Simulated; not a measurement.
# 1T-TaSe2 monolayer in a perpendicular field, part 2 of 2

What dipole does a perpendicular field induce in the 1T-TaSe2 monolayer? A positive field points along +c.

Plane-wave DFT, PBE-D3(BJ), built-in PAW.

So far. Step 2 (Relaxation): The lattice constant a goes from 3.470 to 3.455 Å.

## Step 3: Single point, field 0

A sawtooth potential applies the field, turning back in the middle of the vacuum. With the dipole correction the typed value is the field outside the slab. The induced dipole is small, so the SCF threshold is tight.

The cell differs from the one that the last finished run ended in (c 38.568 → 21.330 Å).

Input file input.yaml:

```yaml
crystal:
  lattice:
    - [3.4551884535, 0.0, 0.0]
    - [-1.7275942268, 2.9922809756, 0.0]
    - [0.0, 0.0, 21.3298455956]
  atoms:
    - { symbol: Se, position: [0.6666666667, 0.3333333333, 0.4219439827] }
    - { symbol: Ta, position: [0.0, 0.0, 0.5] }
    - { symbol: Se, position: [0.3333333333, 0.6666666667, 0.5780560173] }
kpoints:
  mp_grid: { grid: [18, 18, 1] }
  band_path:
    path: [[0, 0, 0], [0.5, 0, 0], [0.33333333, 0.33333333, 0], [0, 0, 0]]
    npoints: 16
hamiltonian:
  xc: pbe
  dispersion: d3bj
scf:
  occupations: { method: fermi_dirac, width: 0.02585 }
  convergence: { dr2_threshold: 1.0e-10 }
efield:
  axis: 3
  dipole_correction: true
  ramp_position: 0.97
  ramp_width: 0.06
  amplitude: 0
output:
  dos: { projected: true, e_range: [-6, 5] }
  write_potential: true
  write_density: true
  volumetric_format: npy
  elf: true
```

Command:

```
dft run input.yaml --threads 2 --pin off --max-ram 3072MiB --backend cpu --events-out ev --progress --plain --runs-dir out
```

Numbers of over 12 decimals in the logs are rounded to 6 here.

Output:

```text
[...]
Crystal: 3 atoms, lattice volume = 220.527 Å³
Basis set: ecut = 420 eV, 4277 PW (Γ)
Bands: 27, of which v1, the nominal top of the filled ones, is band 23 counted from 1 (22 counted from 0)
Symmetry: 6 space group operations
k-points: 37 of 324 (time reversal used)
[...]
SCF iter   1: F=—  HF=-20873.721333 eV  |F-HF|=—  |Δ(HF+E_count)|=         —  Δρ=1.13e-3  dr2=3.62e-3  ethr=1.77e-3  p=-0.000 e·Å  D=-1.22e-14 V/Å  ΔV_dip=0.00 eV  dr2_dipole=5.78e-8  V_vac-E_F(+/−)=4.85/4.85 eV  ⟨swp⟩=8.8  Hψ=4679  notcnv=0
efield: sawtooth ramp at fractional position 0.9700 (set: `efield.ramp_position`, or a place that a band, a saddle search or an elastic batch's reference lends), width 0.0600; the density the first Hamiltonian is built on has a dipole p = -0.000 e·Å; the dipole correction subtracts the counter field D = -1.22e-14 V/Å, which shifts the + side's vacuum level by +0.00 eV against the − side's; the planar-averaged density in the ramp window peaks in size at 1.9e-5 e/Å³
[...]
SCF iter   2: F=—  HF=-20873.721382 eV  |F-HF|=—  |Δ(HF+E_count)|=   4.91e-5  Δρ=4.61e-4  dr2=9.81e-4  ethr=8.03e-6  p=0.000 e·Å  D=4.28e-5 V/Å  ΔV_dip=-0.00 eV  dr2_dipole=1.06e-7  V_vac-E_F(+/−)=4.66/4.67 eV  ⟨swp⟩=3.1  Hψ=2231  notcnv=0  defer=3
[...]
SCF iter   8: F=-20873.721441 eV  HF=-20873.721441 eV  |F-HF|=2.18e-11  |Δ(HF+E_count)|=  9.24e-10  Δρ=1.69e-7  dr2=7.28e-11  ethr=1.00e-12  p=-0.000 e·Å  D=-1.17e-8 V/Å  ΔV_dip=0.00 eV  dr2_dipole=2.20e-19  V_vac-E_F(+/−)=4.64/4.64 eV  ⟨swp⟩=4.3  Hψ=3086  notcnv=0
SCF 1 converged in 8 iterations: F = -20873.721441 eV  dr2 = 7.28e-11
[...]
NSCF: frozen V_eff on 49 k-points
efield: sawtooth ramp at fractional position 0.9700 (kept from the solve that this one continues, or follows in the run), width 0.0600; the density the first Hamiltonian is built on has a dipole p = -0.000 e·Å; the dipole correction subtracts the counter field D = -1.17e-8 V/Å, which shifts the + side's vacuum level by +0.00 eV against the − side's; the planar-averaged density in the ramp window peaks in size at 1.5e-5 e/Å³
WARN: The output density's exchange-correlation potential varies sharply where the density is thin. Do not read a vacuum level from v_tot or v_xc, or from such a field of the output density. On a cell that repeats whose density bears no net charge and no dipole along the vacuum's axis use v_es (v_loc + v_h of the components); under efield.dipole_correction with no amplitude use v_es + v_field, which holds any externa [...]
SCF converged after 8 iterations
Free energy (F): -20873.721441 eV
[...]
Internal energy: -20873.717966 eV  (E = F + TS)
E sigma→0 (E₀):  -20873.719704 eV
Entropy (-TS):   -0.003475 eV (-1.158 meV/atom)
Fermi energy:    0.271354 eV
Dipole field:    D = -0.000000 V/Å  (p = -0.000000 e·Å, saw-weighted, corrected)
Work function:   Φ+ = 4.6374 eV   Φ− = 4.6374 eV
Levels:          The Fermi level and band energies are counted from a zero that moves with the ramp; work functions are not
[...]
--- Band table (eV; the first three rows and the last of 37) ---
  k-point 0: bands = [... 19 lower, -2.2474, 0.2718, 0.2718, 0.3495, 0.5129, 0.5129, 4.0960, 4.2655]
  k-point 1: bands = [... 19 lower, -2.0324, -0.3453, -0.0858, 0.3784, 0.8422, 0.8677, 3.9949, 4.2288]
  k-point 2: bands = [... 19 lower, -1.7806, -1.2006, -0.5047, 0.3021, 1.1253, 1.2764, 3.5598, 4.1947]
  k-point 36: bands = [... 19 lower, -3.0919, -3.0889, -3.0889, 1.7438, 1.7438, 1.7591, 4.3290, 4.3290]
```

It took 27 s on 2 threads of Arm Neoverse N1, shared host; peak memory 0.55 GiB.

Numbers from this step:

```
energy at zero smearing   : -20873.7197 eV
work function, upper face : 4.637 eV
dipole along the normal   : -1.35e-8 e·Å
```

Running mean over a fixed 2.5 Å (it still follows the layers) of the planar mean; the ramp of the sawtooth is left out. Table of electron's electrostatic potential energy less the Fermi level by z:

z (Å), electron's electrostatic potential energy less the Fermi level (eV) and a bar from the least value:
```
      3.0       4.64 ##############################
      3.5       4.64 ##############################
      4.0       4.64 ##############################
      4.5       4.64 ##############################
      5.0       4.64 ##############################
      5.5       4.63 ##############################
      6.0       4.60 ##############################
      6.5       4.49 ##############################
      7.0       3.92 ############################
      7.5       2.46 #########################
      8.0       0.69 #####################
      8.5      -1.29 #################
      9.0      -3.70 ############
      9.5      -6.93 #####
     10.0      -8.83 #
     10.5      -9.28 
     11.0      -9.20 
     11.5      -8.41 ##
     12.0      -5.85 #######
     12.5      -2.77 ##############
     13.0      -0.59 ###################
     13.5       1.31 #######################
     14.0       3.02 ###########################
     14.5       4.22 #############################
     15.0       4.55 ##############################
     15.5       4.62 ##############################
     16.0       4.63 ##############################
     16.5       4.64 ##############################
     17.0       4.64 ##############################
     17.5       4.64 ##############################
     18.0       4.64 ##############################
```

The density of states has structure finer than the step of the table below, so its rows give means over 0.2 eV, whole bins alone (the curve runs from -6 to 1.99 eV). Peaks (eV: height): -4.79: 18.9, -4.15: 5.10, -3.99: 6.19, -3.55: 6.22, -2.94: 5.71, -2.64: 10.0, 0.09: 4.81.

Table of density of states by energy, zero at the Fermi level; means over each step:

energy (eV), density of states (states/eV a cell) and a bar:
```
     -5.8        1.4 ####
     -5.6        1.8 ######
     -5.4        1.6 #####
     -5.2        1.7 ######
     -5.0        0.9 ##
     -4.8        7.0 ##############################
     -4.6        1.8 ######
     -4.4        1.0 ##
     -4.2        2.1 #######
     -4.0        4.1 #################
     -3.8        2.2 ########
     -3.6        3.2 ############
     -3.4        3.8 ###############
     -3.2        3.1 ############
     -3.0        3.7 ###############
     -2.8        2.5 #########
     -2.6        4.2 #################
     -2.4        2.2 ########
     -2.2        2.2 ########
     -2.0        2.3 ########
     -1.8        1.6 #####
     -1.6        1.6 #####
     -1.4        1.0 ##
     -1.2        0.5 
     -1.0        0.7 #
     -0.8        1.0 ##
     -0.6        1.1 ##
     -0.4        1.1 ###
     -0.2        1.3 ####
      0.0        2.3 ########
      0.2        1.3 ####
      0.4        0.9 ##
      0.6        1.1 ###
      0.8        1.1 ###
      1.0        2.8 ##########
      1.2        2.0 #######
      1.4        1.8 ######
      1.6        1.8 ######
      1.8        1.8 ######
```

Projected DOS per atom over height of the atomic layer and energy from the Fermi level. Layers: Se Ta Se from below.

Ten even steps from '0' (0.14 states/eV) to '9' (1.56 states/eV), each cell a mean:
```
080
070
282
030
030
080
040
030
010
202
313
515
828
666
676
545
777
111
959
222
333
222
```
Columns: height of the atomic layer (Å) from 9 to 12.3; rows upwards: energy from the Fermi level (eV) from -5.96 to 1.96.

Electronic bands along the path, in eV, zero at the Fermi level:

| point | band 19 | band 20 | band 21 | band 22 | band 23 | band 24 | band 25 | band 26 |
| --- | --- | --- | --- | --- | --- | --- | --- | --- |
| Γ | -3.02 | -2.52 | 0.00 | 0.00 | 0.08 | 0.24 | 0.24 | 3.82 |
| halfway | -3.75 | -2.89 | -2.00 | -1.43 | -0.54 | 1.44 | 1.69 | 3.17 |
| M | -4.05 | -3.24 | -2.64 | -1.42 | -1.14 | 2.33 | 2.84 | 4.07 |
| halfway | -3.87 | -3.52 | -3.22 | -2.72 | 0.13 | 2.10 | 2.40 | 3.52 |
| K | -4.88 | -3.36 | -3.36 | -3.36 | 1.47 | 1.47 | 1.49 | 4.06 |
| halfway | -4.09 | -2.83 | -2.82 | -1.83 | 0.27 | 0.82 | 2.15 | 3.13 |
| Γ | -3.02 | -2.52 | 0.00 | 0.00 | 0.08 | 0.24 | 0.24 | 3.82 |

Electrostatic potential energy in the ca plane at fractional y = 0.000, with atoms of Ta within 0.2 Å of it. With pseudopotentials it is smooth inside the atoms' cores, unlike the true potential.

Ten even steps from '0' (-35 eV) to '9' (5 eV), each cell a mean:
```
99999999999999999999972000058999999999999999
99999999999999999999985100378999999999999999
99999999999999999998887655788889999999999999
99999999999999999987788888887789999999999999
99999999999999999987678888887678999999999999
99999999999999999988788777888789999999999999
99999999999999999999886423578899999999999999
99999999999999999999973000168999999999999999
99999999999999999999871000048999999999999999
```
Columns run along c (16.0 Å, from fractional 0.09 to 0.84 of the cell; values clipped at the 3rd and 97th percentile), rows up along a (3.5 Å). Atoms in or near the plane, at fractional coordinates: Ta at (0.50, 0.00).

ELF in the ca plane at fractional y = 0.000, with atoms of Ta within 0.2 Å of it. It is the smooth field of the valence electrons, not physical close to the nuclei.

Values, 5 rows by 16 columns, each cell a mean:
```
0.00 0.00 0.00 0.00 0.00 0.01 0.11 0.25 0.51 0.51 0.25 0.11 0.01 0.00 0.00 0.00
0.00 0.00 0.00 0.00 0.01 0.12 0.51 0.63 0.31 0.31 0.63 0.51 0.12 0.01 0.00 0.00
0.00 0.00 0.00 0.00 0.01 0.23 0.68 0.71 0.43 0.43 0.71 0.68 0.23 0.01 0.00 0.00
0.00 0.00 0.00 0.00 0.00 0.07 0.38 0.54 0.33 0.33 0.54 0.38 0.07 0.00 0.00 0.00
0.00 0.00 0.00 0.00 0.00 0.01 0.07 0.19 0.50 0.50 0.19 0.07 0.01 0.00 0.00 0.00
```
Columns run along c (16.0 Å, from fractional 0.09 to 0.84 of the cell), rows up along a (3.5 Å). Atoms in or near the plane, at fractional coordinates: Ta at (0.50, 0.00).

Valence density in the ca plane at fractional y = 0.000, with atoms of Ta within 0.2 Å of it. It is the smooth field of the valence electrons, not physical close to the nuclei.

Ten steps, logarithmic in the rise over the least value, from '0' (0.0 e/Å³) to '9' (4.3 e/Å³), each cell a mean:
```
00000000000000000112347999853221000000000000
00000000000000000123345788644322100000000000
00000000000000001234444455444432100000000000
00000000000000001245554433445543210000000000
00000000000000001345554333445543210000000000
00000000000000001234544444445443200000000000
00000000000000001123445676544432100000000000
00000000000000000122346999853321000000000000
00000000000000000112347999953221000000000000
```
Columns run along c (16.0 Å, from fractional 0.09 to 0.84 of the cell), rows up along a (3.5 Å). Atoms in or near the plane, at fractional coordinates: Ta at (0.50, 0.00).

The work function of the upper face is 4.64 eV.

## Step 4: Atoms held, field 0.1 V/Å

input.yaml: that of step 3 with these lines changed.

```diff
@@ -25,5 +25,4 @@
   ramp_width: 0.06
-  amplitude: 0
+  amplitude: 0.1
 output:
-  dos: { projected: true, e_range: [-6, 5] }
   write_potential: true
@@ -31,2 +30 @@
   volumetric_format: npy
-  elf: true
```

Output:

```text
[...]
Crystal: 3 atoms, lattice volume = 220.527 Å³
Basis set: ecut = 420 eV, 4277 PW (Γ)
Bands: 27, of which v1, the nominal top of the filled ones, is band 23 counted from 1 (22 counted from 0)
Symmetry: 6 space group operations
k-points: 37 of 324 (time reversal used)
[...]
--- Band table (eV; the first three rows and the last of 37) ---
  k-point 0: bands = [... 19 lower, -2.2480, 0.2713, 0.2713, 0.3490, 0.5125, 0.5125, 4.0192, 4.2650]
  k-point 1: bands = [... 19 lower, -2.0330, -0.3458, -0.0862, 0.3778, 0.8417, 0.8672, 3.9813, 4.1528]
  k-point 2: bands = [... 19 lower, -1.7812, -1.2010, -0.5051, 0.3016, 1.1247, 1.2759, 3.5569, 4.1942]
  k-point 36: bands = [... 19 lower, -3.1007, -3.0924, -3.0779, 1.7419, 1.7447, 1.7587, 4.3246, 4.3323]
[key lines of the parts left out:]
SCF converged after 10 iterations
Free energy (F): -20873.723018 eV
Fermi energy:    0.270859 eV
Dipole field:    D = 0.025878 V/Å  (p = 0.031538 e·Å, saw-weighted, corrected)
```

It took 31 s on 2 threads; peak memory 0.54 GiB.

The dipole is 0.0315 e·Å.

## Step 5: Single point, field -0.1 V/Å

input.yaml: that of step 4 with these lines changed.

```diff
@@ -25,3 +25,3 @@
   ramp_width: 0.06
-  amplitude: 0.1
+  amplitude: -0.1
 output:
```

Output:

```text
[...]
Crystal: 3 atoms, lattice volume = 220.527 Å³
Basis set: ecut = 420 eV, 4277 PW (Γ)
Bands: 27, of which v1, the nominal top of the filled ones, is band 23 counted from 1 (22 counted from 0)
Symmetry: 6 space group operations
k-points: 37 of 324 (time reversal used)
[...]
--- Band table (eV; the first three rows and the last of 37) ---
  k-point 0: bands = [... 19 lower, -2.2480, 0.2713, 0.2713, 0.3490, 0.5125, 0.5125, 4.0192, 4.2650]
  k-point 1: bands = [... 19 lower, -2.0330, -0.3458, -0.0862, 0.3778, 0.8417, 0.8672, 3.9813, 4.1528]
  k-point 2: bands = [... 19 lower, -1.7812, -1.2010, -0.5051, 0.3016, 1.1247, 1.2759, 3.5569, 4.1942]
  k-point 36: bands = [... 19 lower, -3.1007, -3.0924, -3.0779, 1.7419, 1.7447, 1.7587, 4.3246, 4.3323]
[key lines of the parts left out:]
SCF converged after 10 iterations
Free energy (F): -20873.723018 eV
Fermi energy:    0.270859 eV
Dipole field:    D = -0.025878 V/Å  (p = -0.031538 e·Å, saw-weighted, corrected)
```

It took 31 s on 2 threads; peak memory 0.54 GiB.

The dipole is -0.0315 e·Å.

## Step 6: Response, atoms held

This step: plane-wave DFT, PBE-D3(BJ), built-in PAW; response to a field along the normal, atoms held.

The dipoles give the slope, and the difference of two potentials shows where the field is screened.

This step gave:

- equivalent conductor thickness p/(ε₀AE): 5.520 Å
- distance between the outer atoms: 3.330 Å

Dipole of the cell against applied field:

```
applied field (V/Å)  dipole of the cell (e·Å)
            -0.1000                   -0.0315
             0.0000                         0
             0.1000                    0.0315
```

Local field over the applied field, running mean. From the potentials at -0.1 and 0.1 V/Å; running mean over 2.5 Å. The local field over applied field by z:

| z (Å) | local field over applied field |
| --- | --- |
| 4.15 | 0.999 |
| 4.59 | 0.998 |
| 5.04 | 0.995 |
| 5.48 | 0.988 |
| 5.92 | 0.969 |
| 6.37 | 0.928 |
| 6.81 | 0.845 |
| 7.26 | 0.715 |
| 7.70 | 0.561 |
| 8.15 | 0.402 |
| 8.59 | 0.251 |
| 9.04 | 0.133 |
| 9.48 | 0.0727 |
| 9.92 | 0.0523 |
| 10.37 | 0.0399 |
| 10.96 | 0.0399 |
| 11.41 | 0.0523 |
| 11.85 | 0.0727 |
| 12.29 | 0.133 |
| 12.74 | 0.251 |
| 13.18 | 0.402 |
| 13.63 | 0.561 |
| 14.07 | 0.715 |
| 14.52 | 0.845 |
| 14.96 | 0.928 |
| 15.40 | 0.969 |
| 15.85 | 0.988 |
| 16.29 | 0.995 |
| 16.74 | 0.998 |
| 17.18 | 0.999 |

Electrons, planar mean, per unit field. Table of induced electron density by z:

```csv
z (Å),induced electron density (e/Å³ per V/Å)
4.15,2.8e-6
4.59,7.6e-6
5.04,2.1e-5
5.48,5.5e-5
5.92,1.4e-4
6.37,3.5e-4
6.81,8.3e-4
7.26,0.00181
7.70,0.00323
8.15,0.00347
8.59,0.00140
9.04,6.1e-4
9.48,6.4e-4
9.92,-6.5e-4
10.37,-7.1e-4
10.96,7.1e-4
11.41,6.5e-4
11.85,-6.4e-4
12.29,-6.1e-4
12.74,-0.00140
13.18,-0.00347
13.63,-0.00323
14.07,-0.00181
14.52,-8.3e-4
14.96,-3.5e-4
15.40,-1.4e-4
15.85,-5.5e-5
16.29,-2.1e-5
16.74,-7.6e-6
17.18,-2.8e-6
```

By hand: between -0.1 and 0.1 V/Å the dipole changes by 0.06308 e·Å, a slope of 0.3154 e·Å²/V. A perfect conductor of thickness t has p = ε₀AEt, so t = 180.95 × 0.3154 / 10.339 = 5.52 Å (e/ε₀ = 180.95 V·Å, A in Å²).

The induced dipole is that of a conductor 5.52 Å thick.

## Step 7: Outcome

```json
{
  "gap without field": "none",
  "work function, upper face": "4.64 eV",
  "equivalent conductor thickness, atoms held": "5.52 Å"
}
```

In words: The induced dipole equals that of a perfect conductor 5.52 Å thick, while the outer atoms lie 3.33 Å apart. There is no gap over 0.03 eV, with or without the field. The first relaxation ran with spin and lost its moment, and the later runs have none; other magnetic states were not tried. Spin-orbit coupling is left out, which matters for the bands of elements this heavy.

[Logs are printed without paths, hosts, clocks, repeated set-up lines and the standing remarks that a program may print on its own settings, such as how far it seeks lower states.]

[Hosts, paths, dates, database ids (printed as entryN), source tags and the programs' standing remarks are cut or masked in the printed files.]

[Maps of the electrostatic potential energy from the program leave out the sawtooth potential of an applied field or a dipole correction, so their vacuum need not be flat; planar profiles and work functions include it.]

[The density of states shown here was stored with 400 of the rows of the run's finer table, so its peaks can read low, often by over a quarter, or be missed, and its means over a window can be off by a tenth or more.]
